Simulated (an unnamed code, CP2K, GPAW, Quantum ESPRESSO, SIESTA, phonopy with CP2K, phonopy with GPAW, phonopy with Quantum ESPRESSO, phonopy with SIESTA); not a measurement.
# TiO2 (P-6m2): zone-centre modes from displaced atoms

Wanted: relaxed cell and Γ modes of TiO2 (P-6m2), from more than one program.

Calculated with the unnamed code; DFT LDA, scalar-relativistic, plane waves, PAW (first level).

**1. Starting point**

The cell holds 3 atoms: 1 Ti and 2 O. Its edges and angles: a = 3.020 Å, b = 3.020 Å, c = 20.000 Å, α = 90.0°, β = 90.0°, γ = 120.0°. Vacuum lies along c.

Structure file:

```cif
data_structure
_symmetry_space_group_name_H-M 'P 1'
_symmetry_Int_Tables_number 1
_cell_length_a 3.0200
_cell_length_b 3.0200
_cell_length_c 20.0000
_cell_angle_alpha 90.000
_cell_angle_beta 90.000
_cell_angle_gamma 120.000
_cell_volume 157.97
loop_
_atom_site_label
_atom_site_type_symbol
_atom_site_fract_x
_atom_site_fract_y
_atom_site_fract_z
_atom_site_occupancy
Ti1 Ti 0.33333 0.66667 0.50000 1
O2 O 0.66667 0.33333 0.56125 1
O3 O 0.66667 0.33333 0.43875 1
```

**2. A probe with smearing**

A cheap run with smearing and empty bands tells whether the crystal has a gap, which sets the smearing width and the k meshes later on.

input.yaml reads:

```yaml
crystal:
  lattice:
    - [3.02, 0.0, 0.0]
    - [-1.51, 2.6154, 0.0]
    - [0.0, 0.0, 20.0]
  atoms:
    - { symbol: Ti, position: [0.333333, 0.666667, 0.5] }
    - { symbol: O, position: [0.666667, 0.333333, 0.56125] }
    - { symbol: O, position: [0.666667, 0.333333, 0.43875] }
  periodic: [true, true, false]
kpoints:
  mp_grid: { grid: [9, 9, 1] }
hamiltonian:
  xc: lda
scf:
  occupations: { method: gaussian, width: 0.1 }
output:
  forces: true
  stress: true
  eigenvalues: true
```

Run with:

```sh
$ dft run input.yaml --threads 2 --pin off --max-ram 5120MiB --backend cpu --events-out ev --progress --plain --runs-dir out
```

Numbers of over 12 decimals in the logs are rounded to 6 here.

The program printed:

```text
Warning: crystal.periodic: the lattice vector that does not repeat stood 0.000° off the slab's normal, 20.000 Å along it as the deck builds it. The run solves the slab on a vector along the normal, 28.700 Å long, with every atom where it was (on the deck's vector they left 17.55 Å outside them, and the widest stretch free of ions among them is 1.23 Å). A fractional position that the run reports is one of the run's ce [...]
Warning: the atoms were moved onto the symmetric positions of the space group found under crystal.symmetry.tolerance 1.0e-5 (fractional; no operation is sought that the atoms, as they stand in a round, miss by more than twice it, and no atom is moved by as much as it), and the run uses the moved positions. Before a round's move an operation carried an atom to 4.03e-6 Å from where it should land, the largest such dist [...]
[...]
E_core_change = 0.519793  (= ΣΔE_core)
  E_smearing   = -0.000000  (= −TS)
  E_closure    = -0.000000  (closes the sum)
  Σ components = -3562.283370   (vs F -3562.283370, Δ=0.00e0)
--- Forces (eV/Å), atoms counted from 1 ---
  atom   1  Ti     0.00000000    -0.00000000    -0.00000000
  atom   2  O     -0.00000000    -0.00000000    -3.28390319
  atom   3  O     -0.00000000     0.00000000     3.28390319
  max |Σ_I F_I| component: 5.64e-16 eV/Å
--- 2D stress c σ (N/m, compression-positive) ---
      -15.173601       0.000000       0.000000
        0.000000     -15.173601       0.000000
        0.000000       0.000000       0.000000
  P = ½ c Tr σ = -15.1736 N/m
--- Band table (eV; the first three rows and the last of 12) ---
  k-point 0: bands = [... 8 lower, -11.2606, -10.2219, -10.2219, -9.2581, -6.5569, -5.6804, -5.6804, -5.5323]
  k-point 1: bands = [... 8 lower, -11.1471, -10.4864, -10.3740, -9.1594, -6.8767, -5.7145, -5.6133, -5.5643]
  k-point 2: bands = [... 8 lower, -11.0046, -10.8581, -10.7171, -9.1378, -7.4671, -5.7839, -5.5754, -5.4557]
  k-point 11: bands = [... 8 lower, -11.7257, -11.5713, -10.5703, -9.5069, -7.8561, -6.5321, -5.0579, -5.0420]
[key lines of the parts left out:]
SCF converged after 8 iterations
Free energy (F): -3562.283370 eV
Fermi energy:    -8.565151 eV
```

Elapsed: 3.7 s, on 2 threads of Arm Neoverse N1, shared host; peak memory 0.36 GiB; 7.1 s of CPU time.

Numbers from this step:

* gap on the k-mesh: 1.075 eV
* area per atom: 2.633 Å²

A gap of 1.1 eV opens on this mesh, so the crystal is taken as an insulator.

**3. Rough relaxation**

The start is far from rest, so a first relaxation with loose thresholds takes it most of the way.

input.yaml, as its differences from that of step 2:

```diff
@@ -20 +20,6 @@
   eigenvalues: true
+relax:
+  adjacent_minimum: "off"
+  f_tol: 0.05
+  max_steps: 80
+  cell: { stress_2d_tol: 0.02 }
```

The program printed:

```text
[...]
Crystal: 3 atoms, lattice volume = 226.687 Å³
Basis set: ecut = 420 eV, 4367 PW (Γ)
Bands: 16, of which v1, the nominal top of the filled ones, is band 12 counted from 1 (11 counted from 0)
Symmetry: 12 space group operations
[...]
k-points: 12 of 81 (time reversal used)
[...]
SCF iter   1: F=—  HF=-3562.309983 eV  |F-HF|=—  |Δ(HF+E_count)|=         —  Δρ=8.98e-3  dr2=1.37e-1  ethr=1.77e-3  ⟨swp⟩=11.7  Hψ=1570  notcnv=0
[...]
SCF iter   8: F=-3562.283370 eV  HF=-3562.283370 eV  |F-HF|=1.17e-9  |Δ(HF+E_count)|=   8.63e-8  Δρ=2.40e-6  dr2=9.05e-9  ethr=4.17e-10  ⟨swp⟩=10.9  Hψ=1236  notcnv=0
SCF 1 converged in 8 iterations: F = -3562.283370 eV  dr2 = 9.05e-9
[...]
0.000000      -0.010457      -0.000000
       -0.000000      -0.000000      -0.000000
  P = ½ c Tr σ = -0.0105 N/m
--- Band table (eV; the first three rows and the last of 12) ---
  k-point 0: bands = [... 8 lower, -11.9364, -10.5107, -10.5107, -9.1975, -5.6261, -4.3868, -4.3868, -4.3743]
  k-point 1: bands = [... 8 lower, -11.7687, -10.8386, -10.7083, -9.0309, -6.0324, -4.4678, -4.4331, -4.2398]
  k-point 2: bands = [... 8 lower, -11.4438, -11.3361, -11.1512, -8.9365, -6.8481, -4.5584, -4.3598, -4.1096]
  k-point 11: bands = [... 8 lower, -12.1476, -11.9654, -10.6472, -9.3143, -7.5053, -5.7808, -3.5299, -3.5132]
--- Relaxed structure (6 steps of the walk, 6 accepted, 2 SCFs on fresh bases) ---
  F+E_penalty+E_count = -3563.26385856 eV   max|allowed force component| = 8.172e-4 eV/Å   (the final SCF, on the basis selected at the relaxed cell)
  cell:  # Å, volume = 198.2303 Å³
    - [2.824091, 0.0, 0]
    - [-1.412046, 2.445735, 0]
    - [0, 0, 28.700000]
  atoms:
    - { symbol: Ti, position: [0.333333, 0.666667, 0.348432] }
    - { symbol: O, position: [0.666667, 0.333333, 0.387117] }
    - { symbol: O, position: [0.666667, 0.333333, 0.309748] }
[key lines of the parts left out:]
SCF converged after 9 iterations
Free energy (F): -3563.263859 eV
Fermi energy:    -8.302298 eV
```

It took 43 s on 2 threads; peak memory 0.39 GiB; 82 s of CPU time.

Step by step:

```csv
step,energy less that of the first step (eV),largest force component (eV/Å),volume (Å³)
1,0.0000,3.2839,226.69
2,-0.8174,0.7683,213.38
3,-0.9782,0.0156,193.69
4,-0.9917,0.1148,199.40
5,-0.9930,0.0283,198.85
6*,-0.9802,0.0261,198.85
7,-0.9811,0.0007,198.23
8*,-0.9805,0.0008,198.23
```

Relaxation steps marked * repeat the geometry before them on a plane-wave basis chosen anew for their cell, so energy and pressure can jump there.

The run keeps the 12 symmetry operations that it works with, so distortions that break them were not tested.

```csv
cell as run,before,after,change
a (Å),3.020,2.824,-6.5 %
b (Å),3.020,2.824,-6.5 %
```

The atoms that moved most (Å, along periodic axes as changes of fractional coordinates times the final cell, across vacuum about the mean position):

```csv
atom,dx,dy,dz,length
O3,0.000,0.000,0.115,0.115
O2,0.000,0.000,-0.115,0.115
```

The relaxed structure:

```xyz
3
Lattice="2.8241 0.0000 0.0000 -1.4120 2.4457 0.0000 0.0000 0.0000 28.7000" Properties=species:S:1:pos:R:3
Ti    0.0000    1.6305   10.0000
O     1.4120    0.8152   11.1102
O     1.4120    0.8152    8.8898
```

Numbers from this step:

```
gap on the k-mesh : 1.201 eV
area per atom     : 2.302 Å²
```

**4. Relaxing the cell and atoms**

Harmonic phonons need atoms free of forces, and the cell at zero pressure is wanted, so the reference level first brings cell and atoms to rest.

input.yaml reads:

```yaml
crystal:
  lattice:
    - [2.82409117, 0.0, 0.0]
    - [-1.412045585, 2.4457346958, 0.0]
    - [0.0, 0.0, 28.7]
  atoms:
    - { symbol: Ti, position: [0.3333333333, 0.6666666667, 0.3484320557] }
    - { symbol: O, position: [0.6666666667, 0.3333333333, 0.3871166033] }
    - { symbol: O, position: [0.6666666667, 0.3333333333, 0.3097475082] }
  periodic: [true, true, false]
kpoints:
  mp_grid: { grid: [9, 9, 1] }
hamiltonian:
  xc: lda
scf:
  occupations: { method: gaussian, width: 0.02 }
output:
  forces: true
  stress: true
  eigenvalues: true
  write_density: true
  write_potential: true
  elf: true
  volumetric_format: npy
relax:
  adjacent_minimum: "off"
  f_tol: 0.005
  max_steps: 80
  cell: { stress_2d_tol: 0.02 }
```

The program printed:

```text
[...]
Crystal: 3 atoms, lattice volume = 198.230 Å³
Basis set: ecut = 420 eV, 3899 PW (Γ)
Bands: 16, of which v1, the nominal top of the filled ones, is band 12 counted from 1 (11 counted from 0)
Symmetry: 12 space group operations
[...]
k-points: 12 of 81 (time reversal used)
[...]
SCF iter   1: F=—  HF=-3563.292124 eV  |F-HF|=—  |Δ(HF+E_count)|=         —  Δρ=9.09e-3  dr2=1.07e-1  ethr=1.77e-3  ⟨swp⟩=13.8  Hψ=1754  notcnv=0
[...]
SCF iter   9: F=-3563.263859 eV  HF=-3563.263859 eV  |F-HF|=2.73e-12  |Δ(HF+E_count)|=  5.72e-10  Δρ=2.22e-7  dr2=5.82e-11  ethr=1.03e-11  ⟨swp⟩=9.4  Hψ=1436  notcnv=0
SCF 1 converged in 9 iterations: F = -3563.263859 eV  dr2 = 5.82e-11
[...]
relax step   1: F+E_penalty+E_count = -3563.26385856 eV  Δ(F+E_penalty+E_count) = +0.000e0 eV  max|allowed force component| = 8.134e-4 eV/Å  Δτ_max = 0.0000 Å  P = -0.010 N/m  Ω = 198.230 Å³  fix = [c, alpha, beta]  reactions: c -0.000 N/m  (9 SCF iters, dr2 threshold 1.00e-7 eV, accepted)
[...]
eigensolver tolerance schedule: the retry pair's looser diagonalisation over-reported the residual by 17810.91 of it (diagonalisation noise at an unbounded share of the residual, at the tolerance the schedule requests for it); recorded, not acted on — ethr = c·dr2/N_el stays at c = 1.0e-1
[...]
SCF 2 converged in 7 iterations: F = -3563.263859 eV  dr2 = 1.06e-12
relax step   2: F+E_penalty+E_count = -3563.26385856 eV  Δ(F+E_penalty+E_count) = -2.956e-11 eV  max|allowed force component| = 8.177e-4 eV/Å  Δτ_max = 0.0000 Å  P = -0.010 N/m  Ω = 198.230 Å³  fix = [c, alpha, beta]  reactions: c -0.000 N/m  stress off target by 1.05e-2 N/m on what of the cell is left free  SCF on the basis re-selected at this cell (its energy is not comparable with the rows above)  (7 SCF iters)
basis re-selected at this cell: Δ(F+E_penalty+E_count) = -2.956e-11 eV, ΔP = -0.000 N/m vs the last step (what re-selecting the basis moved, of the pressure what is left beyond the Pulay correction that the steps carried, after the strain that the cell walked since its last selection, with what the two solves' SCF thresholds leave and, on support functions, any second-order correction that the steps lacked; it is no  [...]
WARN: The output density's exchange-correlation potential varies sharply where the density is thin. Do not read a vacuum level from v_tot or v_xc, or from such a field of the output density. On a cell that repeats whose density bears no net charge and no dipole along the vacuum's axis use v_es (v_loc + v_h of the components); under efield.dipole_correction with no amplitude use v_es + v_field, which holds any externa [...]
SCF converged after 7 iterations
Free energy (F): -3563.263859 eV
[...]
Internal energy: -3563.263859 eV  (E = F + TS)
E sigma→0 (E₀):  -3563.263859 eV
Fermi energy:    -8.303402 eV
[...]
--- Forces (eV/Å), atoms counted from 1 ---
  atom   1  Ti     0.00000000    -0.00000000    -0.00000000
  atom   2  O      0.00000000    -0.00000000    -0.00081769
  atom   3  O      0.00000000    -0.00000000     0.00081769
  max |Σ_I F_I| component: 3.98e-16 eV/Å
--- 2D stress c σ (N/m, compression-positive) ---
       -0.010456       0.000000       0.000000
        0.000000      -0.010456       0.000000
        0.000000       0.000000       0.000000
  P = ½ c Tr σ = -0.0105 N/m
--- Band table (eV; the first three rows and the last of 12) ---
  k-point 0: bands = [... 8 lower, -11.9364, -10.5107, -10.5107, -9.1975, -5.6261, -4.3868, -4.3868, -4.3743]
  k-point 1: bands = [... 8 lower, -11.7687, -10.8386, -10.7083, -9.0309, -6.0325, -4.4678, -4.4331, -4.2398]
  k-point 2: bands = [... 8 lower, -11.4438, -11.3361, -11.1512, -8.9365, -6.8481, -4.5584, -4.3598, -4.1096]
  k-point 11: bands = [... 8 lower, -12.1476, -11.9654, -10.6472, -9.3143, -7.5053, -5.7808, -3.5299, -3.5132]
--- Relaxed structure (1 steps of the walk, 1 accepted, 1 SCFs on fresh bases) ---
[...]
cell:  # Å, volume = 198.2303 Å³
    - [2.824091, 0.0, 0.0]
    - [-1.412046, 2.445735, 0.0]
    - [0.0, 0.0, 28.7]
  atoms:
    - { symbol: Ti, position: [0.333333, 0.666667, 0.348432] }
    - { symbol: O, position: [0.666667, 0.333333, 0.387117] }
    - { symbol: O, position: [0.666667, 0.333333, 0.309748] }
```

Wall time 12 s (2 threads); peak memory 0.37 GiB.

Little changed from the start: no atom moved by 0.005 Å and no cell edge by 0.1 %.

**5. Tight relaxation**

Linear response wants forces and stress near zero, so the relaxation is tightened. Mesh or smearing change with it, which can move the cell a little.

input.yaml, the sections that differ from step 4:

```yaml
scf:
  occupations: { method: fixed }
output:
  forces: true
  stress: true
  eigenvalues: true
relax:
  adjacent_minimum: "off"
  f_tol: 0.001
  max_steps: 60
  cell: { stress_2d_tol: 0.002 }
# crystal, kpoints, hamiltonian: as in step 4
```

The program printed:

```text
[...]
Crystal: 3 atoms, lattice volume = 198.230 Å³
Basis set: ecut = 420 eV, 3899 PW (Γ)
Bands: 16, of which v1, the nominal top of the filled ones, is band 12 counted from 1 (11 counted from 0)
Symmetry: 12 space group operations
[...]
k-points: 12 of 81 (time reversal used)
[...]
SCF iter   1: F=—  HF=-3563.291990 eV  |F-HF|=—  |Δ(HF+E_count)|=         —  Δρ=9.05e-3  dr2=1.06e-1  ethr=1.77e-3  ⟨swp⟩=6.9  Hψ=1246  notcnv=0  defer=20
[...]
SCF iter   9: F=-3563.263859 eV  HF=-3563.263859 eV  |F-HF|=1.91e-11  |Δ(HF+E_count)|=  9.19e-10  Δρ=1.38e-7  dr2=2.03e-11  ethr=4.44e-12  ⟨swp⟩=2.4  Hψ=698  notcnv=0
SCF 1 converged in 9 iterations: F = -3563.263859 eV  dr2 = 2.03e-11
[...]
relax step   1: F+E_penalty+E_count = -3563.26385856 eV  Δ(F+E_penalty+E_count) = +0.000e0 eV  max|allowed force component| = 8.146e-4 eV/Å  Δτ_max = 0.0000 Å  P = -0.010 N/m  Ω = 198.230 Å³  fix = [c, alpha, beta]  reactions: c -0.000 N/m  (9 SCF iters, dr2 threshold 1.00e-7 eV, accepted)
[...]
relax step   2: F+E_penalty+E_count = -3563.26386976 eV  Δ(F+E_penalty+E_count) = -1.121e-5 eV  max|allowed force component| = 8.461e-4 eV/Å  Δτ_max = 0.0000 Å  P = -0.003 N/m  Ω = 198.219 Å³  energy of the carried Pulay correction = +1.107e-5 eV  fix = [c, alpha, beta]  reactions: c -0.000 N/m  (5 SCF iters, dr2 threshold 1.82e-10 eV, accepted)
[...]
relax step   4: F+E_penalty+E_count = -3563.26387216 eV  Δ(F+E_penalty+E_count) = +3.183e-12 eV  max|allowed force component| = 1.635e-4 eV/Å  Δτ_max = 0.0000 Å  P = -0.000 N/m  Ω = 198.217 Å³  fix = [c, alpha, beta]  reactions: c -0.000 N/m  stress off target by 1.69e-4 N/m on what of the cell is left free  SCF on the basis re-selected at this cell (its energy is not comparable with the rows above)  (10 SCF iters)
[...]
SCF converged after 10 iterations
Free energy (F): -3563.263872 eV
[...]
Internal energy: -3563.263872 eV  (E = F + TS)
E sigma→0 (E₀):  -3563.263872 eV
Fermi energy:    -8.903899 eV
[...]
--- Forces (eV/Å), atoms counted from 1 ---
  atom   1  Ti     0.00000000    -0.00000000     0.00000000
  atom   2  O      0.00000000    -0.00000000     0.00016352
  atom   3  O      0.00000000    -0.00000000    -0.00016352
  max |Σ_I F_I| component: 1.08e-15 eV/Å
--- 2D stress c σ (N/m, compression-positive) ---
       -0.000169       0.000000       0.000000
        0.000000      -0.000169       0.000000
        0.000000       0.000000      -0.000000
  P = ½ c Tr σ = -0.0002 N/m
--- Band table (eV; the first three rows and the last of 12) ---
  k-point 0: bands = [... 8 lower, -11.9365, -10.5108, -10.5108, -9.1977, -5.6258, -4.3864, -4.3864, -4.3739]
  k-point 1: bands = [... 8 lower, -11.7689, -10.8387, -10.7084, -9.0310, -6.0323, -4.4673, -4.4327, -4.2393]
  k-point 2: bands = [... 8 lower, -11.4441, -11.3362, -11.1513, -8.9366, -6.8480, -4.5580, -4.3593, -4.1091]
  k-point 11: bands = [... 8 lower, -12.1477, -11.9656, -10.6472, -9.3144, -7.5052, -5.7805, -3.5292, -3.5126]
--- Relaxed structure (3 steps of the walk, 3 accepted, 1 SCFs on fresh bases) ---
[...]
cell:  # Å, volume = 198.2168 Å³
    - [2.823995, 0.0, 0]
    - [-1.411998, 2.445652, 0]
    - [0, 0, 28.7]
  atoms:
    - { symbol: Ti, position: [0.333333, 0.666667, 0.348432] }
    - { symbol: O, position: [0.666667, 0.333333, 0.387116] }
    - { symbol: O, position: [0.666667, 0.333333, 0.309748] }
```

Elapsed: 19 s, on 2 threads; peak memory 0.37 GiB.

Little changed from the start: no atom moved by 0.005 Å and no cell edge by 0.1 %.

(Part 1 of 3 ends here.)

[Host names and launcher messages were left out of these logs when they were recorded.]

[Logs are printed without paths, hosts, clocks, repeated set-up lines and the standing remarks that a program may print on its own settings, such as how far it seeks lower states.]

[Hosts, paths, dates, database ids (printed as entryN), source tags and the programs' standing remarks are cut or masked in the printed files.]

[This study's Quantum ESPRESSO runs used version 7.5.]
